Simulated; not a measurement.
## Random wurtzite alloy of AlN and GaN (72 atoms): a reference run and its variants

The cell holds 72 atoms: 32 Al, 36 N and 4 Ga. Its edges and angles: a = 9.362 Å, b = 9.362 Å, c = 10.009 Å, α = 90.0°, β = 90.0°, γ = 120.0°. It derives from AlN (wurtzite) and GaN, repeated 3×3×2. Wurtzite AlN, 3 x 3 x 2 conventional cells, 4 of 36 Al sites given to Ga at random (x = 0.111), lattice by Vegard's rule (a = 3.121 Å, c = 5.005 Å); not relaxed, displaced by a Gaussian of 0.02 Å.

Geometry: as built.

Reference run: Kohn-Sham DFT, PBE, PAW (set soft_2), plane waves, cutoff 420 eV, Γ point, fixed occupations.

```
r.m.s. force component                           : 0.5441 eV/Å
pressure                                         : 4.597 GPa
gap (highest filled to lowest empty level) : 3.837 eV
SCF cycles                                       : 8
time                                             : 3.7 s on 4 threads of INTEL XEON PLATINUM 8581C at 2.30GHz (Emerald Rapids), shared host
```

Variants, in no order:
A. cutoff 350 eV
B. norm-conserving potentials (1240 eV)
C. support functions high
D. functional r2SCAN (500 eV)
E. dispersion D3(BJ)

Q: Order the variants from the smallest to the largest r.m.s. change of the forces.

C, E, A, B, D.

| variant | Δ force, r.m.s. (meV/Å) | share of r.m.s. force (%) |
| --- | --- | --- |
| C. support functions high | 0.224 | 0.0412 |
| E. dispersion D3(BJ) | 0.667 | 0.122 |
| A. cutoff 350 eV | 2.95 | 0.542 |
| B. norm-conserving potentials (1240 eV) | 7.25 | 1.33 |
| D. functional r2SCAN (500 eV) | 21.0 | 3.87 |

[Logs are printed without paths, hosts, clocks, repeated set-up lines and the standing remarks that a program may print on its own settings, such as how far it seeks lower states.]

[Hosts, paths, dates, database ids (printed as entryN), source tags and the programs' standing remarks are cut or masked in the printed files.]
